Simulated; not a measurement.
# AgCl (001) on Ir(100): work function and capacitance, part 2 of 5

Aim: how a film of AgCl (001) changes the work function of Ir(100), and how thick it looks to a field.

Plane-wave DFT, PBE-D3(BJ), built-in PAW.

So far, work function, upper face (eV): step 2 (the bare metal) 5.53.

## Step 3: Film on the metal, relaxed, 10 atoms, units 1

System of this step: 1 unit of AgCl (001) on Ir(100). The cell holds 10 atoms: 8 Ir, 1 Ag and 1 Cl. Its edges and angles: a = 3.924 Å, b = 3.924 Å, c = 26.212 Å, α = 90.0°, β = 90.0°, γ = 90.0°. Regions: metal, 8 atoms (8 Ir); film, 2 atoms (1 Ag and 1 Cl). Vacuum lies along c.

The structure is relaxed first, because levels and dipoles at a surface follow the positions of the outer atoms.

input.yaml reads:

```yaml
crystal:
  lattice:
    - [3.92444264, 0.0, 0.0]
    - [0.0, 3.92444264, 0.0]
    - [0.0, 0.0, 26.2121339832]
  atoms:
    - { symbol: Ir, position: [0.0, 0.5, 0.3433524339] }
    - { symbol: Ir, position: [0.5, 0.0, 0.3433524339] }
    - { symbol: Ir, position: [0.0, 0.0, 0.4153373396] }
    - { symbol: Ir, position: [0.5, 0.5, 0.4153373396] }
    - { symbol: Ir, position: [0.0, 0.5, 0.4873222454] }
    - { symbol: Ir, position: [0.5, 0.0, 0.4873222454] }
    - { symbol: Ir, position: [0.0, 0.0, 0.5593071511] }
    - { symbol: Ir, position: [0.5, 0.5, 0.5593071511] }
    - { symbol: Ag, position: [0.5, 0.5, 0.6566475661] }
    - { symbol: Cl, position: [0.0, 0.0, 0.6566475661] }
kpoints:
  mp_grid: { grid: [10, 10, 1] }
hamiltonian:
  xc: pbe
  dispersion: d3bj
scf:
  occupations: { method: fermi_dirac, width: 0.1 }
  convergence: { dr2_threshold: 1.0e-09 }
efield:
  axis: 3
  dipole_correction: true
  ramp_position: 0.97
  ramp_width: 0.06
relax:
  f_tol: 0.01
  max_steps: 90
  constraints: [{ sites: [0, 1, 2, 3] }]
output:
  write_potential: true
  write_density: true
  volumetric_format: npy
```

Command:

```
dft run input.yaml --threads 4 --pin off --max-ram 12288MiB --backend cpu --events-out ev --progress --plain --runs-dir out
```

Numbers of over 12 decimals in the logs are rounded to 6 here.

Output:

```text
[...]
Crystal: 10 atoms, lattice volume = 403.700 Å³
Basis set: ecut = 420 eV, 7975 PW (Γ), exchange–correlation on 54×54×360 points (8 copies of the dense FFT grid, shifted against one another)
Bands: 98, of which v1, the nominal top of the filled ones, is band 81 counted from 1 (80 counted from 0)
Symmetry: 8 space group operations
[...]
k-points: 21 of 100
[...]
SCF iter   1: F=—  HF=-104152.932810 eV  |F-HF|=—  |Δ(HF+E_count)|=         —  Δρ=8.15e-3  dr2=2.88e0  ethr=1.77e-3  p=0.154 e·Å  D=6.88e-2 V/Å  ΔV_dip=-1.80 eV  dr2_dipole=5.28e-1  V_vac-E_F(+/−)=3.39/5.19 eV  ⟨swp⟩=8.0  Hψ=8851  notcnv=0  defer=32
[...]
SCF iter  11: F=-104152.834193 eV  HF=-104152.834193 eV  |F-HF|=6.62e-9  |Δ(HF+E_count)|=   1.70e-8  Δρ=2.91e-7  dr2=7.13e-10  ethr=1.00e-12  p=0.141 e·Å  D=6.31e-2 V/Å  ΔV_dip=-1.65 eV  dr2_dipole=6.58e-13  V_vac-E_F(+/−)=3.86/5.51 eV  ⟨swp⟩=9.0  Hψ=12691  notcnv=0
SCF 1 converged in 11 iterations: F = -104152.834193 eV  dr2 = 7.13e-10
[...]
relax step   1: F+E_penalty+E_count = -104152.83419310 eV  Δ(F+E_penalty+E_count) = +0.000e0 eV  max|allowed force component| = 2.482e0 eV/Å  Δτ_max = 0.0000 Å  (11 SCF iters, accepted)
[...]
SCF iter  10: F=-104152.938719 eV  HF=-104152.938719 eV  |F-HF|=2.04e-9  |Δ(HF+E_count)|=   3.44e-8  Δρ=2.45e-7  dr2=5.17e-10  ethr=1.00e-12  p=0.132 e·Å  D=5.90e-2 V/Å  ΔV_dip=-1.55 eV  dr2_dipole=3.13e-13  V_vac-E_F(+/−)=3.98/5.53 eV  ⟨swp⟩=8.8  Hψ=12405  notcnv=0
SCF 2 converged in 10 iterations: F = -104152.938719 eV  dr2 = 5.17e-10
relax step   2: F+E_penalty+E_count = -104152.93871883 eV  Δ(F+E_penalty+E_count) = -1.045e-1 eV  max|allowed force component| = 1.802e0 eV/Å  Δτ_max = 0.1948 Å  (10 SCF iters, accepted)
SCF iter   1: F=—  HF=-104153.020368 eV  |F-HF|=—  |Δ(HF+E_count)|=         —  Δρ=3.26e-3  dr2=1.11e-1  ethr=5.43e-4  p=0.132 e·Å  D=5.90e-2 V/Å  ΔV_dip=-1.55 eV  dr2_dipole=1.83e-2  V_vac-E_F(+/−)=3.99/5.54 eV  ⟨swp⟩=4.4  Hψ=4081  notcnv=0  defer=55
[...]
SCF iter  10: F=-104153.014386 eV  HF=-104153.014386 eV  |F-HF|=9.31e-10  |Δ(HF+E_count)|=   1.02e-8  Δρ=1.50e-7  dr2=1.72e-10  ethr=1.00e-12  p=0.133 e·Å  D=5.95e-2 V/Å  ΔV_dip=-1.56 eV  dr2_dipole=8.49e-13  V_vac-E_F(+/−)=3.97/5.53 eV  ⟨swp⟩=8.2  Hψ=12053  notcnv=0
SCF 3 converged in 10 iterations: F = -104153.014386 eV  dr2 = 1.72e-10
relax step   3: F+E_penalty+E_count = -104153.01438632 eV  Δ(F+E_penalty+E_count) = -7.567e-2 eV  max|allowed force component| = 8.434e-2 eV/Å  Δτ_max = 0.0769 Å  (10 SCF iters, accepted)
[...]
relax step   4: F+E_penalty+E_count = -104153.01534410 eV  Δ(F+E_penalty+E_count) = -9.578e-4 eV  max|allowed force component| = 2.355e-2 eV/Å  Δτ_max = 0.0139 Å  (8 SCF iters, accepted)
[...]
relax step   5: F+E_penalty+E_count = -104153.01540309 eV  Δ(F+E_penalty+E_count) = -5.899e-5 eV  max|allowed force component| = 1.163e-2 eV/Å  Δτ_max = 0.0048 Å  (7 SCF iters, accepted)
SCF iter   1: F=—  HF=-104153.014893 eV  |F-HF|=—  |Δ(HF+E_count)|=         —  Δρ=5.48e-5  dr2=2.35e-5  ethr=1.11e-7  p=0.131 e·Å  D=5.88e-2 V/Å  ΔV_dip=-1.54 eV  dr2_dipole=6.19e-6  V_vac-E_F(+/−)=3.99/5.53 eV  ⟨swp⟩=2.0  Hψ=3522  notcnv=0  defer=57
[...]
SCF iter   6: F=-104153.015414 eV  HF=-104153.015414 eV  |F-HF|=5.09e-9  |Δ(HF+E_count)|=   1.96e-8  Δρ=3.15e-7  dr2=7.19e-10  ethr=1.00e-12  p=0.131 e·Å  D=5.88e-2 V/Å  ΔV_dip=-1.54 eV  dr2_dipole=3.88e-12  V_vac-E_F(+/−)=3.99/5.53 eV  ⟨swp⟩=9.0  Hψ=13087  notcnv=0
SCF 6 converged in 6 iterations: F = -104153.015414 eV  dr2 = 7.19e-10
relax step   6: F+E_penalty+E_count = -104153.01541412 eV  Δ(F+E_penalty+E_count) = -1.103e-5 eV  max|allowed force component| = 3.877e-4 eV/Å  Δτ_max = 0.0013 Å  (6 SCF iters, accepted)
NSCF: frozen V_eff on 21 k-points
the band table was solved once a step of the walk had ended and its energy, with any forces and stress, was formed, with the checks that follow a solve (10464 applications of the Hamiltonian). They found nothing against the state; the energy, forces and stress were not computed again (output.eigenvalues in the input reference)
[...]
SCF converged after 6 iterations
Free energy (F): -104153.015414 eV
[...]
Internal energy: -104152.625453 eV  (E = F + TS)
E sigma→0 (E₀):  -104152.820433 eV
Entropy (-TS):   -0.389962 eV (-38.996 meV/atom)
Fermi energy:    5.215822 eV
Dipole field:    D = 0.058847 V/Å  (p = 0.131288 e·Å, saw-weighted, corrected)
Work function:   Φ+ = 3.9855 eV   Φ− = 5.5280 eV
[...]
--- Forces (eV/Å), atoms counted from 1 ---
  atom   1  Ir     0.00000000     0.00000000     0.90581494
  atom   2  Ir     0.00000000     0.00000000     0.90581494
  atom   3  Ir     0.00000000     0.00000000    -0.83659211
  atom   4  Ir     0.00000000     0.00000000    -0.97495476
  atom   5  Ir    -0.00000000     0.00000000    -0.00011626
  atom   6  Ir     0.00000000     0.00000000    -0.00011626
  atom   7  Ir    -0.00000000     0.00000000     0.00038772
  atom   8  Ir     0.00000000     0.00000000     0.00001239
  atom   9  Ag     0.00000000     0.00000000    -0.00003802
  atom  10  Cl     0.00000000     0.00000000    -0.00020480
  max |Σ_I F_I| component: 7.78e-6 eV/Å
--- Band table (eV; the first three rows and the last of 21) ---
  k-point 0: bands = [... 77 lower, 5.4168, 5.4168, 5.6868, 5.8664, 5.9659, 6.1612, 6.2799, 6.2799, ... 13 higher]
  k-point 1: bands = [... 77 lower, 5.3003, 5.3109, 5.5786, 5.6447, 5.8891, 5.9269, 6.0431, 6.1158, ... 13 higher]
  k-point 2: bands = [... 77 lower, 4.9044, 4.9899, 5.0304, 5.3762, 5.5222, 5.6558, 5.6827, 6.0074, ... 13 higher]
  k-point 20: bands = [... 77 lower, 4.9312, 4.9312, 4.9673, 5.1314, 5.5211, 5.9723, 5.9723, 5.9790, ... 13 higher]
--- Relaxed structure (6 steps of the walk, 6 accepted, 0 SCFs on fresh bases) ---
  F+E_penalty+E_count = -104153.01541412 eV   max|allowed force component| = 3.877e-4 eV/Å
  atoms:
    - { symbol: Ir, position: [0.0, 0.500000, 0.3433524339] }
    - { symbol: Ir, position: [0.500000, 0.0, 0.3433524339] }
    - { symbol: Ir, position: [0.0, 0.0, 0.415337] }
    - { symbol: Ir, position: [0.500000, 0.500000, 0.415337] }
    - { symbol: Ir, position: [0, 0.500000, 0.488453] }
    - { symbol: Ir, position: [0.500000, 0.0, 0.488453] }
    - { symbol: Ir, position: [0, 0.0, 0.560451] }
    - { symbol: Ir, position: [0.500000, 0.500000, 0.554898] }
    - { symbol: Ag, position: [0.500000, 0.500000, 0.656497] }
    - { symbol: Cl, position: [0, 0.0, 0.658796] }
```

The job ended after 1.9 min (4 threads of Arm Neoverse V2, shared host; peak memory 1.4 GiB; 7.3 min of CPU time).

This run has no spin polarisation, although Ir can carry a moment.

Step by step:

| step | energy less that of the first step (eV) | largest force component (eV/Å) |
| --- | --- | --- |
| 1 | 0.0000 | 2.4816 |
| 2 | -0.1045 | 1.8020 |
| 3 | -0.1802 | 0.0843 |
| 4 | -0.1812 | 0.0236 |
| 5 | -0.1812 | 0.0116 |
| 6 | -0.1812 | 0.0004 |

Forces are held to the 8 operations that the run works with; a distortion that breaks them can't arise in this run.

The atoms that moved most (Å):

| atom | dx | dy | dz | length |
| --- | --- | --- | --- | --- |
| Ir8 | 0.000 | 0.000 | -0.116 | 0.116 |
| Cl10 | 0.000 | 0.000 | 0.056 | 0.056 |
| Ir7 | 0.000 | 0.000 | 0.030 | 0.030 |
| Ir5 | 0.000 | 0.000 | 0.030 | 0.030 |
| Ir6 | 0.000 | 0.000 | 0.030 | 0.030 |

This step gave:

```yaml
energy_at_zero_smearing: -104152.8204 eV
work_function_upper_face: 3.985 eV
work_function_lower_face: 5.528 eV
dipole_along_the_normal: 0.1313 e·Å
step_between_the_vacuum_levels: -1.543 eV
```

Running mean over 1.887 and then 2.775 Å of the planar mean; the ramp of the sawtooth is left out. The electron's electrostatic potential energy less the Fermi level by z:

| z (Å) | electron's electrostatic potential energy less the Fermi level (eV) |
| --- | --- |
| 4 | 5.53 |
| 5 | 5.51 |
| 6 | 5.23 |
| 7 | 2.57 |
| 8 | -3.34 |
| 9 | -9.36 |
| 10 | -12.4 |
| 11 | -12.7 |
| 12 | -13.0 |
| 13 | -13.2 |
| 14 | -12.4 |
| 15 | -8.76 |
| 16 | -5.78 |
| 17 | -3.74 |
| 18 | -1.73 |
| 19 | 1.60 |
| 20 | 3.71 |
| 21 | 3.97 |
| 22 | 3.98 |
| 23 | 3.99 |

The relaxation took 6 steps and lowered the energy by 0.18 eV; the largest force on the free atoms ends at 3.9e-4 eV/Å.

The work function is now 3.99 eV, -1.54 eV from the bare metal.

## Step 4: Single point, 10 atoms, units 1, field 0.1 V/Å

A sawtooth potential applies the field, turning back in the middle of the vacuum. With the dipole correction the typed value is the field outside the slab. The induced dipole is small, so the SCF threshold is tight.

input.yaml reads:

```yaml
crystal:
  lattice:
    - [3.92444264, 0.0, 0.0]
    - [0.0, 3.92444264, 0.0]
    - [0.0, 0.0, 26.2121339832]
  atoms:
    - { symbol: Ir, position: [0.0, 0.5, 0.3433524339] }
    - { symbol: Ir, position: [0.5, 0.0, 0.3433524339] }
    - { symbol: Ir, position: [0.0, 0.0, 0.4153373396] }
    - { symbol: Ir, position: [0.5, 0.5, 0.4153373396] }
    - { symbol: Ir, position: [0.0, 0.5, 0.4884528658] }
    - { symbol: Ir, position: [0.5, 0.0, 0.4884528658] }
    - { symbol: Ir, position: [0.0, 0.0, 0.5604514019] }
    - { symbol: Ir, position: [0.5, 0.5, 0.5548982187] }
    - { symbol: Ag, position: [0.5, 0.5, 0.6564974033] }
    - { symbol: Cl, position: [0.0, 0.0, 0.6587956042] }
kpoints:
  mp_grid: { grid: [10, 10, 1] }
hamiltonian:
  xc: pbe
  dispersion: d3bj
scf:
  occupations: { method: fermi_dirac, width: 0.1 }
  convergence: { dr2_threshold: 1.0e-10 }
efield:
  axis: 3
  dipole_correction: true
  ramp_position: 0.9674
  ramp_width: 0.0665
  amplitude: 0.1
output:
  write_potential: true
  write_density: true
  volumetric_format: npy
```

Output:

```text
[...]
Crystal: 10 atoms, lattice volume = 403.700 Å³
Basis set: ecut = 420 eV, 7975 PW (Γ)
Bands: 98, of which v1, the nominal top of the filled ones, is band 81 counted from 1 (80 counted from 0)
Symmetry: 8 space group operations
[...]
k-points: 21 of 100
[...]
SCF iter   1: F=—  HF=-104155.095732 eV  |F-HF|=—  |Δ(HF+E_count)|=         —  Δρ=3.90e-2  dr2=4.42e1  ethr=3.10e-3  p=0.093 e·Å  D=4.16e-2 V/Å  ΔV_dip=-1.09 eV  dr2_dipole=1.63e1  V_vac-E_F(+/−)=7.10/5.80 eV  ⟨swp⟩=7.9  Hψ=8977  notcnv=0  defer=18
[...]
SCF iter  15: F=-104153.033228 eV  HF=-104153.033228 eV  |F-HF|=3.78e-10  |Δ(HF+E_count)|=   2.37e-9  Δρ=9.97e-8  dr2=9.51e-11  ethr=1.00e-12  p=0.225 e·Å  D=1.01e-1 V/Å  ΔV_dip=-2.64 eV  dr2_dipole=3.87e-12  V_vac-E_F(+/−)=4.63/4.88 eV  ⟨swp⟩=13.6  Hψ=6399  notcnv=0
SCF 1 converged in 15 iterations: F = -104153.033228 eV  dr2 = 9.51e-11
[...]
SCF converged after 15 iterations
Free energy (F): -104153.033228 eV
[...]
Internal energy: -104152.643328 eV  (E = F + TS)
E sigma→0 (E₀):  -104152.838278 eV
Entropy (-TS):   -0.389900 eV (-38.990 meV/atom)
Fermi energy:    5.199051 eV
Dipole field:    D = 0.100671 V/Å  (p = 0.224596 e·Å, saw-weighted, corrected)
Work function:   not extracted (applied field tilts the vacuum); planar V_es + V_field profile in the machine report
[...]
--- Band table (eV; the first three rows and the last of 21) ---
  k-point 0: bands = [... 77 lower, 5.4000, 5.4000, 5.6693, 5.8494, 5.9610, 6.1444, 6.2632, 6.2632, ... 13 higher]
  k-point 1: bands = [... 77 lower, 5.2836, 5.2933, 5.5614, 5.6266, 5.8722, 5.9065, 6.0369, 6.1079, ... 13 higher]
  k-point 2: bands = [... 77 lower, 4.8879, 4.9740, 5.0132, 5.3600, 5.5058, 5.6382, 5.6660, 5.9965, ... 13 higher]
  k-point 20: bands = [... 77 lower, 4.9144, 4.9144, 4.9505, 5.1146, 5.5097, 5.9555, 5.9555, 5.9624, ... 13 higher]
```

Elapsed: 36 s, on 4 threads; peak memory 1.6 GiB.

The column dr2 measures how far the density is from self-consistency, as an energy; F and HF (Harris–Foulkes) agree once it is small.

This step gave:

| Item | Value |
| --- | --- |
| energy at zero smearing | -104152.8383 eV |
| dipole along the normal | 0.2246 e·Å |

The dipole is 0.225 e·Å.

## Step 5: Single point, 10 atoms, units 1, field -0.1 V/Å

Edit input.yaml of step 4 so:

```diff
@@ -29,3 +29,3 @@
   ramp_width: 0.0665
-  amplitude: 0.1
+  amplitude: -0.1
 output:
```

Output:

```text
[...]
Crystal: 10 atoms, lattice volume = 403.700 Å³
Basis set: ecut = 420 eV, 7975 PW (Γ)
Bands: 98, of which v1, the nominal top of the filled ones, is band 81 counted from 1 (80 counted from 0)
Symmetry: 8 space group operations
[...]
k-points: 21 of 100
[...]
SCF iter   1: F=—  HF=-104155.079547 eV  |F-HF|=—  |Δ(HF+E_count)|=         —  Δρ=3.88e-2  dr2=4.32e1  ethr=3.10e-3  p=-0.093 e·Å  D=-4.15e-2 V/Å  ΔV_dip=1.09 eV  dr2_dipole=1.57e1  V_vac-E_F(+/−)=5.78/7.08 eV  ⟨swp⟩=7.9  Hψ=8974  notcnv=0  defer=19
[...]
SCF iter  16: F=-104153.006970 eV  HF=-104153.006970 eV  |F-HF|=2.33e-10  |Δ(HF+E_count)|=  4.37e-11  Δρ=2.73e-8  dr2=1.01e-11  ethr=1.00e-12  p=0.038 e·Å  D=1.70e-2 V/Å  ΔV_dip=-0.45 eV  dr2_dipole=2.60e-13  V_vac-E_F(+/−)=3.28/6.12 eV  ⟨swp⟩=13.2  Hψ=5604  notcnv=0
SCF 1 converged in 16 iterations: F = -104153.006970 eV  dr2 = 1.01e-11
[...]
SCF converged after 16 iterations
Free energy (F): -104153.006970 eV
[...]
Internal energy: -104152.616939 eV  (E = F + TS)
E sigma→0 (E₀):  -104152.811955 eV
Entropy (-TS):   -0.390032 eV (-39.003 meV/atom)
Fermi energy:    5.233570 eV
Dipole field:    D = 0.017006 V/Å  (p = 0.037940 e·Å, saw-weighted, corrected)
Work function:   not extracted (applied field tilts the vacuum); planar V_es + V_field profile in the machine report
[...]
--- Band table (eV; the first three rows and the last of 21) ---
  k-point 0: bands = [... 77 lower, 5.4346, 5.4346, 5.7052, 5.8843, 5.9704, 6.1789, 6.2976, 6.2976, ... 13 higher]
  k-point 1: bands = [... 77 lower, 5.3180, 5.3295, 5.5969, 5.6638, 5.9070, 5.9482, 6.0468, 6.1271, ... 13 higher]
  k-point 2: bands = [... 77 lower, 4.9220, 5.0069, 5.0486, 5.3933, 5.5395, 5.6744, 5.7003, 6.0187, ... 13 higher]
  k-point 20: bands = [... 77 lower, 4.9489, 4.9489, 4.9852, 5.1493, 5.5335, 5.9901, 5.9901, 5.9966, ... 13 higher]
```

It took 38 s on 4 threads; peak memory 1.6 GiB; 2.5 min of CPU time.

This step gave:

| Quantity | Value |
| --- | --- |
| energy at zero smearing | -104152.8120 eV |
| dipole along the normal | 0.03794 e·Å |

The dipole is 0.0379 e·Å.

## Step 6: Response with the atoms held, 10 atoms, units 1

This step: plane-wave DFT, PBE-D3(BJ), built-in PAW; a film on a metal in a field, atoms held.

The two fields give this film's response with the atoms held: the electronic part.

Numbers from this step:

```
equivalent conductor thickness p/(ε₀AE) : 10.97 Å
distance between the outer atoms        : 8.268 Å
vacuum-equivalent thickness             : -1.062 Å
film thickness                          : 2.578 Å
```

Local field over the applied field, running mean. From the potentials at -0.1 and 0.1 V/Å; running mean over 1.887 and then 2.775 Å. The local field over applied field by z:

| z (Å) | local field over applied field |
| --- | --- |
| 5 | 0.978 |
| 6 | 0.882 |
| 7 | 0.632 |
| 8 | 0.304 |
| 9 | 0.0726 |
| 10 | 1.8e-5 |
| 11 | -6.0e-4 |
| 12 | -0.00174 |
| 13 | -0.00154 |
| 14 | 0.00608 |
| 15 | 0.0274 |
| 16 | 0.0563 |
| 17 | 0.149 |
| 18 | 0.376 |
| 19 | 0.678 |
| 20 | 0.900 |
| 21 | 0.982 |
| 22 | 0.997 |

The induced electron density oscillates, so the rows of the table below give means over windows of 1 Å about each position, cut where the curve ends. Its maxima inside the range that stand out by 2 % of the span (Å: e/Å³ per V/Å): 7.9: 0.00435, 9.0: 3.2e-4, 11.1: 1.5e-4, 13.3: 1.1e-4, 14.4: 3.2e-4, 16.5: 6.4e-4. Its minima: 8.6: -9.3e-4, 9.3: -5.5e-4, 11.8: -9.9e-5, 14.0: -2.5e-4, 15.4: -0.00114, 18.2: -0.00410.

Electrons, planar mean, per unit field. Induced electron density against z; means over each step:

| z (Å) | induced electron density (e/Å³ per V/Å) |
| --- | --- |
| 5 | 6.2e-5 |
| 6 | 4.3e-4 |
| 7 | 0.00218 |
| 8 | 0.00311 |
| 9 | -2.8e-4 |
| 10 | -4.7e-5 |
| 11 | 1.1e-4 |
| 12 | -4.4e-5 |
| 13 | 1.6e-5 |
| 14 | -1.4e-5 |
| 15 | -2.9e-4 |
| 16 | -9.0e-5 |
| 17 | 4.3e-5 |
| 18 | -0.00291 |
| 19 | -0.00188 |
| 20 | -3.5e-4 |
| 21 | -5.1e-5 |
| 22 | -9.3e-6 |

By hand: between -0.1 and 0.1 V/Å the dipole changes by 0.1867 e·Å, a slope of 0.9333 e·Å²/V. A perfect conductor of thickness t has p = ε₀AEt, so t = 180.95 × 0.9333 / 15.401 = 10.97 Å (e/ε₀ = 180.95 V·Å, A in Å²).

From the metal's top layer to the film's top atom it is 2.6 Å, gap included. Seen from far outside, the potential is that of a bare conductor whose surface lies 1.06 Å over the top atom: the vacuum-equivalent thickness, -1.06 Å.

(Part 2 of 5 ends here.)

[Logs are printed without paths, hosts, clocks, repeated set-up lines and the standing remarks that a program may print on its own settings, such as how far it seeks lower states.]

[Hosts, paths, dates, database ids (printed as entryN), source tags and the programs' standing remarks are cut or masked in the printed files.]

[Maps of the electrostatic potential energy from the program leave out the sawtooth potential of an applied field or a dipole correction, so their vacuum need not be flat; planar profiles and work functions include it.]
